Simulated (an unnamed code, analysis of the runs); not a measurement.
# linear P chain: one bond drawn out, part 4 of 4

Aim: how does the conductance of a linear P chain fall as one bond is opened?

unnamed code; DFT PBE, plane waves, PAW; relaxation of a chain's period (the session's first sound run).

So far, conductance of the junction (G₀): step 4 (transmission, stretch of the bond -0.2 Å) 2.89; step 9 (stretch of the bond 1.8 Å) 0.128; step 11 (stretch of the bond 2.5 Å) 0.0215; step 12 (stretch of the bond 3.3 Å) 0.00284; step 13 (stretch of the bond 4.2 Å) 2.9e-4.

## (15) Fit (continued)

Least-squares line through the logarithm of the conductance of the junction (ln values against stretch of one bond). The fit:

| slope | intercept | r.m.s. residual | points |
| --- | --- | --- | --- |
| -2.531 | 2.493 | 0.005813 | 4 |

By hand, from the two widest gaps: β = ln(0.00284 / 2.9e-4) / 0.9 Å = 2.52 per Å. With G ∝ exp(−2κd), κ = 1.261 Å⁻¹, and a flat barrier of ħ²κ²/2m = 3.81 eV·Å² × κ² = 6.06 eV would give it.

## (16) A varied input

This step: DFT PBE, plane waves, PAW; transmission of a junction in a chain; changed: output.transmission.temperature = 600.0, output.transmission.e_range = [-0.5, 0.5], output.transmission.de = 0.05 (unnamed code).

The atoms of the transmission run (1.2 Å) are kept and the input is varied, to see whether the result depends on it.

input.yaml

```yaml
crystal:
  lattice:
    - [7.5, 0.0, 0.0]
    - [0.0, 7.5, 0.0]
    - [0.0, 0.0, 32.6994033053]
  atoms:
    - { symbol: P, position: [0.5, 0.5, 0.0] }
    - { symbol: P, position: [0.5, 0.5, 0.064220139] }
    - { symbol: P, position: [0.5, 0.5, 0.128440278] }
    - { symbol: P, position: [0.5, 0.5, 0.192660417] }
    - { symbol: P, position: [0.5, 0.5, 0.256880555] }
    - { symbol: P, position: [0.5, 0.5, 0.321100694] }
    - { symbol: P, position: [0.5, 0.5, 0.385320833] }
    - { symbol: P, position: [0.5, 0.5, 0.486238889] }
    - { symbol: P, position: [0.5, 0.5, 0.550459028] }
    - { symbol: P, position: [0.5, 0.5, 0.614679167] }
    - { symbol: P, position: [0.5, 0.5, 0.678899306] }
    - { symbol: P, position: [0.5, 0.5, 0.743119445] }
    - { symbol: P, position: [0.5, 0.5, 0.807339583] }
    - { symbol: P, position: [0.5, 0.5, 0.871559722] }
    - { symbol: P, position: [0.5, 0.5, 0.935779861] }
kpoints:
  mp_grid: { grid: [1, 1, 4] }
scf:
  occupations: { method: fermi_dirac, width: 0.05 }
hamiltonian:
  xc: pbe
output:
  transmission:
    e_range: [-0.5, 0.5]
    de: 0.05
    kmesh: [1, 1]
    reduced_basis: true
    leads: [[14, 0]]
    temperature: 600.0
  dos: { projected: true, e_range: [-4, 3] }
  write_potential: true
  write_density: true
  volumetric_format: npy
```

On the command line:

```sh
$ dft run input.yaml --threads 4 --pin off --max-ram 8192MiB --backend cpu --events-out ev --progress --plain --runs-dir out
```

Numbers of over 12 decimals in the logs are rounded to 6 here.

The log of the run:

```text
[...]
Crystal: 15 atoms, lattice volume = 1839.341 Å³
Basis set: ecut = 420 eV, 35973 PW (Γ)
Bands: 53, of which v1, the nominal top of the filled ones, is band 38 counted from 1 (37 counted from 0)
Symmetry: 16 space group operations
[...]
k-points: 3 of 4
[...]
SCF iter   1: F=—  HF=-11317.305231 eV  |F-HF|=—  |Δ(HF+E_count)|=         —  Δρ=4.81e-3  dr2=6.46e0  ethr=1.77e-3  ⟨swp⟩=8.0  Hψ=897  notcnv=0  defer=2
[...]
SCF iter  10: F=-11317.121065 eV  HF=-11317.121065 eV  |F-HF|=3.19e-8  |Δ(HF+E_count)|=   1.47e-8  Δρ=8.63e-7  dr2=5.83e-8  ethr=1.33e-10  ⟨swp⟩=12.7  Hψ=591  notcnv=0
SCF 1 converged in 10 iterations: F = -11317.121065 eV  dr2 = 5.83e-8
[...]
transmission: 41 of 246 steps passed
transmission: 82 of 246 steps passed
[...]
transmission: 246 of 246 steps passed
[...]
SCF converged after 10 iterations
Free energy (F): -11317.121065 eV
[...]
Internal energy: -11317.025931 eV  (E = F + TS)
E sigma→0 (E₀):  -11317.073498 eV
Entropy (-TS):   -0.095134 eV (-6.342 meV/atom)
Fermi energy:    -3.639097 eV
[...]
--- Band table (eV) ---
  k-point 0: bands = [... 34 lower, -4.2166, -3.8158, -3.8158, -3.5554, -3.1696, -3.1696, -2.8081, -2.7060, ... 11 higher]
  k-point 1: bands = [... 34 lower, -4.2618, -3.7557, -3.7557, -3.7423, -3.2427, -3.2427, -2.6290, -2.6290, ... 11 higher]
  k-point 2: bands = [... 34 lower, -4.3045, -3.9226, -3.6910, -3.6910, -3.3166, -3.3166, -2.5511, -2.5511, ... 11 higher]
--- Transmission ---
  basis      : 497 plane waves across, 41 finite elements along
  points     : 1, standing for a mesh of 1 x 1
[...]
filled         : 110.0 meV under the level at which it is neutral
    channels       : 3.000000e0 a spin
[...]
junction   : crystal 0 to crystal 0, -1.75 to 28.85 Å
    transmission   : 5.726275e-1 a spin
[...]
conductance    : 7.8276e13 S/m² at 600 K (7.8279e13 on every other energy)
[...]
resistance     : 1.0355e-2 Ω µm² beyond half of each lead's own
```

It took 8.8 s on 4 threads of Intel Xeon Gold 6455B (Sapphire Rapids), shared host; peak memory 2.3 GiB; 31 s of CPU time.

This step gave:

- energy at zero smearing: -11317.0735 eV
- transmission at the energy nearest the Fermi level, one spin: 0.5726
- step of the lead's Hamiltonian: 55.2 meV
- conductance of the junction: 0.5683 G₀

Transmission, one spin against energy, zero at the Fermi level:

| energy (eV) | transmission, one spin |
| --- | --- |
| -0.500 | 0.400 |
| -0.450 | 0.413 |
| -0.400 | 0.427 |
| -0.350 | 0.443 |
| -0.300 | 0.461 |
| -0.250 | 0.479 |
| -0.200 | 0.498 |
| -0.150 | 0.518 |
| -0.100 | 0.538 |
| -0.050 | 0.556 |
| 0.000 | 0.573 |
| 0.050 | 0.587 |
| 0.100 | 0.597 |
| 0.150 | 0.605 |
| 0.200 | 0.608 |
| 0.250 | 0.608 |
| 0.300 | 0.605 |
| 0.350 | 0.599 |
| 0.400 | 0.592 |
| 0.450 | 0.584 |
| 0.500 | 0.575 |

It took 8.8 s against 14 s for the run it varies, and the conductance is 0.568 G₀ against 0.572 G₀.

The two runs compared:

| quantity | this run | the run it varies | difference |
| --- | --- | --- | --- |
| transmission at the energy nearest the Fermi level, one spin | 0.57263 | 0.57107 | 0.00155 |
| conductance of the lead as this run defines it (G₀) | 2.9998 | 3.0000 | -2.2e-4 |
| conductance of the junction (G₀) | 0.56827 | 0.57150 | -0.00323 |

## (17) Outcome

```yaml
conductance_bond_stretched_by_minus_0p2_a: 2.89 G₀
conductance_bond_stretched_by_0p3_a: 2.72 G₀
conductance_bond_stretched_by_0p7_a: 1.66 G₀
conductance_bond_stretched_by_1p2_a: 0.572 G₀
conductance_bond_stretched_by_1p8_a: 0.128 G₀
conductance_bond_stretched_by_2p5_a: 0.0215 G₀
conductance_bond_stretched_by_3p3_a: 0.00284 G₀
conductance_bond_stretched_by_4p2_a: 2.9e-4 G₀
mean_slope_of_ln_g_over_the_4_widest_gaps: 2.53 per Å, one decade in 0.91 Å
```

**Reading.** The conductance falls from 2.89 G₀ to 2.9e-4 G₀ as the bond goes from -0.2 to 4.2 Å of stretch. If the last points tunnel through a flat barrier, the slope of 2.53 per Å, fitted over the 4 widest gaps, answers to an apparent barrier of 6.1 eV; this is no work function, since the chain's confinement and orbital character enter. The other bonds were kept at the relaxed length, so the jump to contact of a real chain is absent. Transport is coherent and elastic here: the atoms are frozen, so scattering by vibrations plays no part. In 8 runs the program finds the step of the lead's Hamiltonian too large, so longer leads may change the transmission. One term of the program's error estimate for a conductance, of a junction or of the perfect wire, reaches 15 % in this session. A cell with an odd number of electrons ran without spin; a level of the scatterer near the Fermi level could split if spin were allowed. The lead's cell of one atom keeps the chain straight and evenly spaced; a zigzag or dimerised form may lie lower.

[Logs are printed without paths, hosts, clocks, repeated set-up lines and the standing remarks that a program may print on its own settings, such as how far it seeks lower states.]

[Hosts, paths, dates, database ids (printed as entryN), source tags and the programs' standing remarks are cut or masked in the printed files.]
